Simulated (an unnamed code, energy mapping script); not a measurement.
# Spin model of NiC2S2N2 monolayer from collinear orders, part 2 of 2

Aim: the exchange couplings of NiC2S2N2 monolayer from the energies of a few collinear orders, and the ordering temperature that they give.

LDA with U = 1.98 eV on Ni d, ortho-atomic projectors; plane waves, U on orthogonalised atomic orbitals unless named otherwise, collinear spin, no spin–orbit coupling.

So far. Step 4 (Parallel start in cell A (14 atoms)): The run ends ferromagnetic.

## Step 5: Order 2: compensated +−, cell A of 14 atoms

This order reverses 2 of the 2 neighbours at 3.62 Å and 2 of the 4 neighbours at 5.56 Å, counted for an average magnetic atom.

input.yaml reads:

```yaml
crystal:
  lattice:
    - [1.809445, 5.2535, 0.0]
    - [-3.61889, 10.507, 0.0]
    - [0.0, 0.0, 17.989047]
  atoms:
    - { symbol: Ni, position: [0.0, 0.0, 0.5], spin: 2.0 }
    - { symbol: Ni, position: [0.0, 0.5, 0.5], spin: -2.0 }
    - { symbol: S, position: [0.577327, 0.7886635, 0.58308] }
    - { symbol: S, position: [0.577327, 0.2886635, 0.58308] }
    - { symbol: S, position: [0.422673, 0.2113365, 0.41692] }
    - { symbol: S, position: [0.422673, 0.7113365, 0.41692] }
    - { symbol: "N", position: [0.83752, 0.91876, 0.555506] }
    - { symbol: "N", position: [0.83752, 0.41876, 0.555506] }
    - { symbol: "N", position: [0.16248, 0.08124, 0.444494] }
    - { symbol: "N", position: [0.16248, 0.58124, 0.444494] }
    - { symbol: C, position: [0.273509, 0.1367545, 0.431851] }
    - { symbol: C, position: [0.273509, 0.6367545, 0.431851] }
    - { symbol: C, position: [0.726491, 0.8632455, 0.568149] }
    - { symbol: C, position: [0.726491, 0.3632455, 0.568149] }
magnetization:
  spin_polarized: true
kpoints:
  mp_grid: { grid: [7, 4, 1] }
hamiltonian:
  xc: lda
  hubbard:
    sites:
      - { species: Ni, l: d, u_eff: 1.98 }
      - { site: 0, l: d, u_eff: 1.98, starting_ns: [{ spin: up, occupation_matrix: ni1_major }, { spin: down, occupation_matrix: ni1_minor }] }
      - { site: 1, l: d, u_eff: 1.98, starting_ns: [{ spin: up, occupation_matrix: ni1_minor }, { spin: down, occupation_matrix: ni1_major }] }
    projectors: ortho-atomic
    occupation_matrices:
      ni1_major:
        matrix:
          - [0.987, 0.0, 0.002, -0.008, 0.0]
          - [0.0, 0.985, 0.0, 0.0, -0.004]
          - [0.002, 0.0, 0.987, 0.006, 0.0]
          - [-0.008, 0.0, 0.006, 0.979, 0.0]
          - [0.0, -0.004, 0.0, 0.0, 0.985]
      ni1_minor:
        matrix:
          - [0.971, 0.0, 0.03, -0.035, 0.0]
          - [0.0, 0.58, 0.0, 0.0, 0.237]
          - [0.03, 0.0, 0.571, 0.311, 0.0]
          - [-0.035, 0.0, 0.311, 0.734, 0.0]
          - [0.0, 0.237, 0.0, 0.0, 0.81]
scf:
  occupations: { method: fermi_dirac, width: 0.05 }
output:
  eigenvalues: true
  write_density: true
  write_potential: true
  elf: true
  volumetric_format: npy
```

The run is started by

```
$ dft run input.yaml --threads 4 --pin off --max-ram 8192MiB --backend cpu --events-out ev --progress --plain --runs-dir out
```

Numbers of over 12 decimals in the logs are rounded to 6 here.

What it wrote:

```text
[...]
Crystal: 14 atoms, lattice volume = 684.010 Å³
Basis set: ecut = 420 eV, 13381 PW (Γ)
Bands: 64, of which v1, the nominal top of the filled ones, is band 48 counted from 1 (47 counted from 0)
Symmetry: 2 space group operations
[...]
k-points: 15 of 28
[...]
Starting moments: Σ|m| = 4 μB on 2 of 14 sites
Starting magnetic order: antiferromagnet; a translation exchanges its spin sublattices: spin-degenerate at every k-point
[...]
the translation (0, 0.5, 0) carries every atom to within crystal.symmetry.tolerance of an atom of its element with the starting moment reversed, but both spin channels are solved: the dense FFT box has an odd point count along it
SCF iter   1: F=—  HF=-17492.924507 eV  |F-HF|=—  |Δ(HF+E_count)|=         —  Δρ=3.47e-2 (↑3.47e-2 ↓3.47e-2)  dr2=2.67e1  dr2_m=1.69e0  M=-0.000 μB ∫|m|=3.284 μB  β_m=0.30  ethr=3.10e-3  ⟨swp⟩=7.0  Hψ=8898  notcnv=0  defer=153
[...]
SCF iter  22: F=-17485.865526 eV  HF=-17485.865526 eV  |F-HF|=1.62e-9  |Δ(HF+E_count)|=  8.80e-10  Δρ=2.69e-7 (↑2.39e-7 ↓2.69e-7)  dr2=1.81e-9  dr2_m=4.84e-11  M=0.000 μB ∫|m|=3.585 μB  ethr=6.98e-12  ⟨swp⟩=1.0  Hψ=4952  notcnv=0
SCF 1 converged in 22 iterations: F = -17485.865526 eV  dr2 = 1.81e-9
[...]
SCF converged after 22 iterations
[...]
Magnetization: 0.0000 μB (48.0000 up, 48.0000 down)
Absolute magnetization: 3.5890 μB (∫|ρ↑−ρ↓|, with the PAW one-centre terms)
[...]
Per-site moments (μB) at R_I (Å): [(1.280655, 0.815818), (-1.280654, 0.815818), (0.00309932, 0.655922), (-0.00309944, 0.655922), (0.00309932, 0.655922), (-0.00309944, 0.655922), (0.024873, 0.490275), (-0.024873, 0.490275), (0.024873, 0.490275), (-0.024873, 0.490275), (0.00135047, 0.490275), (-0.00135047, 0.490275), (0.00135047, 0.490275), (-0.00135047, 0.490275)]
Free energy (F): -17485.865526 eV
[...]
Internal energy: -17485.865245 eV  (E = F + TS)
E sigma→0 (E₀):  -17485.865386 eV
Entropy (-TS):   -0.000281 eV (-0.020 meV/atom)
Fermi energy:    -2.415657 eV
[...]
--- Specified on-site occupations, and those of the state reported ---
  electrons in the specified blocks: 17.1780 specified, 17.1715 found
[...]
--- Band table (eV; the first three rows and the last of 30) ---
  k-point 0 ↑: bands = [... 44 lower, -4.3149, -4.1050, -3.0127, -2.7444, -1.7399, -1.2418, 0.8039, 0.8213, ... 12 higher]
  k-point 1 ↑: bands = [... 44 lower, -4.1142, -3.9533, -3.0667, -2.8546, -1.8886, -1.1792, 0.8859, 0.9814, ... 12 higher]
  k-point 2 ↑: bands = [... 44 lower, -4.0375, -3.6891, -3.2811, -2.8604, -2.0302, -1.1241, 1.0000, 1.0460, ... 12 higher]
  k-point 14 ↓: bands = [... 44 lower, -3.6518, -3.3682, -3.2611, -2.8251, -1.7929, -1.5217, 0.7652, 0.9660, ... 12 higher]
Occupation matrices written to <dir>
```

Wall time 69 s (4 threads of Arm Neoverse V1, shared host); peak memory 2.5 GiB.

Spin moment in the sphere by atom:

```
atom  spin moment in the sphere (μB)
 Ni1                            1.28
 Ni2                           -1.28
  S3                            0.00
  S4                            0.00
  S5                            0.00
  S6                            0.00
  N7                            0.02
  N8                           -0.02
  N9                            0.02
 N10                           -0.02
 C11                            0.00
 C12                            0.00
 C13                            0.00
 C14                            0.00
```

The run ends antiferromagnetic, 20.30 meV a magnetic atom above the parallel order of its cell.

Spin density in the cb plane at fractional x = 0.000, with atoms of Ni within 0.2 Å of it.

Values in e/Å³, 13 rows by 16 columns, each cell a mean:
```
 0.0  0.0  0.0  0.0  0.0  0.0  0.0  0.2  0.5  0.0  0.0  0.0  0.0  0.0  0.0  0.0
 0.0  0.0  0.0  0.0  0.0  0.0  0.0  0.0  0.0  0.0  0.0  0.0  0.0  0.0  0.0  0.0
 0.0  0.0  0.0  0.0  0.0  0.0  0.0  0.0  0.0  0.0  0.0  0.0  0.0  0.0  0.0  0.0
 0.0  0.0  0.0  0.0  0.0  0.0  0.0  0.0  0.0  0.0  0.0  0.0  0.0  0.0  0.0  0.0
 0.0  0.0  0.0  0.0  0.0  0.0  0.0  0.0  0.0  0.0  0.0  0.0  0.0  0.0  0.0  0.0
 0.0  0.0  0.0  0.0  0.0  0.0  0.0 -0.1 -0.1  0.0  0.0  0.0  0.0  0.0  0.0  0.0
 0.0  0.0  0.0  0.0  0.0  0.0  0.0 -0.5 -1.2  0.0  0.0  0.0  0.0  0.0  0.0  0.0
 0.0  0.0  0.0  0.0  0.0  0.0  0.0  0.0  0.0  0.0  0.0  0.0  0.0  0.0  0.0  0.0
 0.0  0.0  0.0  0.0  0.0  0.0  0.0  0.0  0.0  0.0  0.0  0.0  0.0  0.0  0.0  0.0
 0.0  0.0  0.0  0.0  0.0  0.0  0.0  0.0  0.0  0.0  0.0  0.0  0.0  0.0  0.0  0.0
 0.0  0.0  0.0  0.0  0.0  0.0  0.0  0.0  0.0  0.0  0.0  0.0  0.0  0.0  0.0  0.0
 0.0  0.0  0.0  0.0  0.0  0.0  0.0  0.0  0.0  0.0  0.0  0.0  0.0  0.0  0.0  0.0
 0.0  0.0  0.0  0.0  0.0  0.0  0.0  0.5  0.8  0.0  0.0  0.0  0.0  0.0  0.0  0.0
```
Columns run along c (18.0 Å), rows up along b (11.1 Å). Atoms in or near the plane, at fractional coordinates: Ni at (0.50, 0.00), Ni at (0.50, 0.50).

ELF in the cb plane at fractional x = 0.000, with atoms of Ni within 0.2 Å of it. It is the smooth field of the valence electrons, not physical close to the nuclei.

Ten even steps from '0' (0.00) to '9' (0.85), each cell a mean:
```
00000000000000000011245311000000000000000000
00000000000000001122122256410000000000000000
00000000000000012332113899841000000000000000
00000000000000011222104899852000000000000000
00000000000000001243102788741000000000000000
00000000000000001466410477631000000000000000
00000000000000002578730145420000000000000000
00000000000000013688861023211000000000000000
00000000000000013799972013321000000000000000
00000000000000001589731122221000000000000000
00000000000000000123223211100000000000000000
00000000000000000001357421000000000000000000
00000000000000000011245311000000000000000000
00000000000000001122122256410000000000000000
00000000000000012332113899841000000000000000
00000000000000011222104899852000000000000000
00000000000000001243102788741000000000000000
00000000000000001466410477631000000000000000
00000000000000002578730145420000000000000000
00000000000000013688861023211000000000000000
00000000000000013799972013321000000000000000
00000000000000001589731122221000000000000000
00000000000000000123223211100000000000000000
00000000000000000001357421000000000000000000
```
Columns run along c (18.0 Å), rows up along b (11.1 Å). Atoms in or near the plane, at fractional coordinates: Ni at (0.50, 0.00), Ni at (0.50, 0.50).

## Step 6: Parallel start in cell B (14 atoms)

The parallel order again, as the reference for this cell.

This run holds the same structure in another cell (a 5.556 → 3.619 Å, γ 38.0 → 109.0°).

input.yaml reads:

```yaml
crystal:
  lattice:
    - [3.61889, 0.0, 0.0]
    - [-3.61889, 10.507, 0.0]
    - [0.0, 0.0, 17.989047]
  atoms:
    - { symbol: Ni, position: [0.0, 0.0, 0.5], spin: 2.0 }
    - { symbol: Ni, position: [0.0, 0.5, 0.5], spin: 2.0 }
    - { symbol: S, position: [0.577327, 0.077327, 0.58308] }
    - { symbol: S, position: [0.577327, 0.577327, 0.58308] }
    - { symbol: S, position: [0.422673, 0.422673, 0.41692] }
    - { symbol: S, position: [0.422673, 0.922673, 0.41692] }
    - { symbol: "N", position: [0.83752, 0.33752, 0.555506] }
    - { symbol: "N", position: [0.83752, 0.83752, 0.555506] }
    - { symbol: "N", position: [0.16248, 0.16248, 0.444494] }
    - { symbol: "N", position: [0.16248, 0.66248, 0.444494] }
    - { symbol: C, position: [0.273509, 0.273509, 0.431851] }
    - { symbol: C, position: [0.273509, 0.773509, 0.431851] }
    - { symbol: C, position: [0.726491, 0.226491, 0.568149] }
    - { symbol: C, position: [0.726491, 0.726491, 0.568149] }
magnetization:
  spin_polarized: true
kpoints:
  mp_grid: { grid: [8, 4, 1] }
hamiltonian:
  xc: lda
  hubbard:
    sites:
      - { species: Ni, l: d, u_eff: 1.98 }
      - { site: 0, l: d, u_eff: 1.98, starting_ns: [{ spin: up, occupation_matrix: ni1_major }, { spin: down, occupation_matrix: ni1_minor }] }
      - { site: 1, l: d, u_eff: 1.98, starting_ns: [{ spin: up, occupation_matrix: ni1_major }, { spin: down, occupation_matrix: ni1_minor }] }
    projectors: ortho-atomic
    occupation_matrices:
      ni1_major:
        matrix:
          - [0.987, 0.0, 0.002, -0.008, 0.0]
          - [0.0, 0.985, 0.0, 0.0, -0.004]
          - [0.002, 0.0, 0.987, 0.006, 0.0]
          - [-0.008, 0.0, 0.006, 0.979, 0.0]
          - [0.0, -0.004, 0.0, 0.0, 0.985]
      ni1_minor:
        matrix:
          - [0.971, 0.0, 0.03, -0.035, 0.0]
          - [0.0, 0.58, 0.0, 0.0, 0.237]
          - [0.03, 0.0, 0.571, 0.311, 0.0]
          - [-0.035, 0.0, 0.311, 0.734, 0.0]
          - [0.0, 0.237, 0.0, 0.0, 0.81]
scf:
  occupations: { method: fermi_dirac, width: 0.05 }
output:
  eigenvalues: true
```

What it wrote:

```text
[...]
Crystal: 14 atoms, lattice volume = 684.010 Å³
Basis set: ecut = 420 eV, 13327 PW (Γ)
Bands: 64, of which v1, the nominal top of the filled ones, is band 48 counted from 1 (47 counted from 0)
Symmetry: 8 space group operations
[...]
k-points: 13 of 32
[...]
Starting moments: Σ|m| = 4 μB on 2 of 14 sites
[...]
k-point 1 ↑: bands = [... 44 lower, -3.8749, -3.4459, -3.4349, -2.9272, -2.7308, -2.7308, 0.7121, 1.1633, ... 12 higher]
  k-point 2 ↑: bands = [... 44 lower, -3.7814, -3.7814, -3.1371, -3.1371, -2.7561, -2.7561, 0.8347, 0.8347, ... 12 higher]
  k-point 12 ↓: bands = [... 44 lower, -3.9105, -3.9105, -1.7905, -1.7905, -1.4411, -1.4411, 0.8947, 0.8947, ... 12 higher]
Occupation matrices written to <dir>
[key lines of the parts left out:]
SCF converged after 22 iterations
Magnetization: 3.9993 μB (49.9996 up, 46.0004 down)
Free energy (F): -17485.906116 eV
Fermi energy:    -2.388815 eV
```

Elapsed: 56 s, on 4 threads; peak memory 2 GiB.

The run ends ferromagnetic. For each magnetic atom its energy differs from the parallel run of the first cell by 0.01 meV, an error that one common reference would have brought in.

## Step 7: Compensated +− start in cell B (14 atoms)

This order reverses 0 of the 2 neighbours at 3.62 Å and 4 of the 4 neighbours at 5.56 Å, counted for an average magnetic atom.

Changes to input.yaml since step 6:

```diff
@@ -7,3 +7,3 @@
     - { symbol: Ni, position: [0.0, 0.0, 0.5], spin: 2.0 }
-    - { symbol: Ni, position: [0.0, 0.5, 0.5], spin: 2.0 }
+    - { symbol: Ni, position: [0.0, 0.5, 0.5], spin: -2.0 }
     - { symbol: S, position: [0.577327, 0.077327, 0.58308] }
@@ -30,3 +30,3 @@
       - { site: 0, l: d, u_eff: 1.98, starting_ns: [{ spin: up, occupation_matrix: ni1_major }, { spin: down, occupation_matrix: ni1_minor }] }
-      - { site: 1, l: d, u_eff: 1.98, starting_ns: [{ spin: up, occupation_matrix: ni1_major }, { spin: down, occupation_matrix: ni1_minor }] }
+      - { site: 1, l: d, u_eff: 1.98, starting_ns: [{ spin: up, occupation_matrix: ni1_minor }, { spin: down, occupation_matrix: ni1_major }] }
     projectors: ortho-atomic
```

What it wrote:

```text
[...]
Crystal: 14 atoms, lattice volume = 684.010 Å³
Basis set: ecut = 420 eV, 13327 PW (Γ)
Bands: 64, of which v1, the nominal top of the filled ones, is band 48 counted from 1 (47 counted from 0)
Symmetry: 4 space group operations
[...]
k-points: 13 of 32
[...]
Starting moments: Σ|m| = 4 μB on 2 of 14 sites
[...]
k-point 1 ↑: bands = [... 44 lower, -3.6489, -3.2899, -3.1298, -2.6633, -1.6782, -1.3095, 0.7960, 1.2617, ... 12 higher]
  k-point 2 ↑: bands = [... 44 lower, -3.6257, -3.5005, -3.0721, -2.7153, -1.7012, -1.3343, 0.8710, 0.9796, ... 12 higher]
  k-point 12 ↓: bands = [... 44 lower, -4.1768, -3.9817, -3.2133, -3.0387, -1.8035, -1.4687, 0.7098, 0.8509, ... 12 higher]
Occupation matrices written to <dir>
[key lines of the parts left out:]
SCF converged after 23 iterations
Magnetization: 0.0000 μB (48.0000 up, 48.0000 down)
Free energy (F): -17485.891702 eV
Fermi energy:    -2.350740 eV
```

The job ended after 58 s (4 threads; peak memory 2 GiB).

The run ends antiferromagnetic, 7.26 meV a magnetic atom above the parallel order of its cell.

## Step 8: From energies to couplings

Each energy difference is a sum of couplings weighted by the pairs that the order reverses. A few near shells are fitted to the differences by least squares. Energies are those extrapolated to zero occupation width, not the free energies F.

Energies from the parallel order of the same cell:

```csv
order,atoms,energy (meV a magnetic atom),moments (μB),moments kept as typed,"opposed neighbours at 3.62, 5.56 Å"
parallel in cell A,14,0.00,1.30,yes,"0, 0"
compensated +− in cell A,14,20.30,1.28,yes,"2, 2"
parallel in cell B,14,0.00,1.30,yes,"0, 0"
compensated +− in cell B,14,7.26,1.26,yes,"0, 4"
```

Couplings from the energies, with E = −Σ J e·e over ordered pairs:

```csv
pair,distance (Å),neighbours,J (meV)
Ni–Ni,3.62,2,4.17
Ni–Ni,5.56,4,0.908
```

These orders cannot tell some unfitted shells from fitted ones: the value at 5.56 Å holds J(5.56) + J(7.55); other unfitted shells add to the values wholly or in part.

Limits of this fit: couplings between layers, chains or clusters are absent from the fit or under 2 % of the largest, so temperatures below mark short-range order.

In mean field these couplings order at 92.6 K.

## Step 9: Finite temperature

Mean field ignores fluctuations and overstates the ordering temperature, so the model is also sampled. The heat capacity peaks where order sets in.

Classical unit spins with these couplings on 38×24×1 copies of a cell that holds the lowest order (912 spins), heat-bath sweeps, cooled from random directions, 1500 sweeps to settle and 4500 measured at each temperature, averaged over 4 runs.

| T (K) | heat capacity (k_B a spin) |
| --- | --- |
| 11.1 | 1.04 |
| 19.0 | 1.09 |
| 30.8 | 1.20 |
| 38.7 | 1.43 |
| 46.6 | 1.62 |
| 58.4 | 1.19 |
| 66.3 | 0.95 |
| 74.2 | 0.73 |
| 82.1 | 0.57 |
| 93.9 | 0.44 |
| 102 | 0.38 |

The smoothed heat capacity has a broad peak at 44.8 K. An isotropic layer has no long-range order above 0 K, so no order parameter is shown.

## Step 10: Outcome

```
lowest order tried                                              : parallel
largest fitted value (a combination of shells), Ni–Ni at 3.62 Å : 4.17 meV
ordering temperature, mean field                                : 92.6 K
heat-capacity peak, Monte Carlo                                 : 44.8 K
```

Of the orders tried, NiC2S2N2 monolayer prefers parallel moments under LDA+U (1.98 eV). Orders that were not tried, spirals among them, may lie lower. The largest fitted coupling is the Ni–Ni pair at 3.62 Å, ferromagnetic at 4.2 meV, across a ligand at about 94°. A ferromagnetic sign on a path near 90° is what the Goodenough–Kanamori rules expect, though these runs do not test the mechanism. No fitted order reverses the pairs at 7.24 Å, so their coupling is unknown and is set to zero in the model. 2 energy differences fix 2 couplings with none to spare, so the fit tests nothing. In the fitted orders moments change by up to 3.2 % against the parallel run of the same cell, so their size stays put. The fitted couplings above 2 % of the largest link the moments within layers only, where isotropic couplings give no order above 0 K. The peak at 44.8 K marks where short-range order sets in on this finite lattice; real ordering needs anisotropy.

[Logs and program files are shortened in this print: banners, set-up blocks, solver, clock and traceback lines can be left out without a mark of their own.]

[Logs are printed without paths, hosts, clocks, repeated set-up lines and the standing remarks that a program may print on its own settings, such as how far it seeks lower states.]

[Hosts, paths, dates, database ids (printed as entryN), source tags and the programs' standing remarks are cut or masked in the printed files.]

[Where a cell is said to come from a database of computed structures, the database is the Materials Project.]
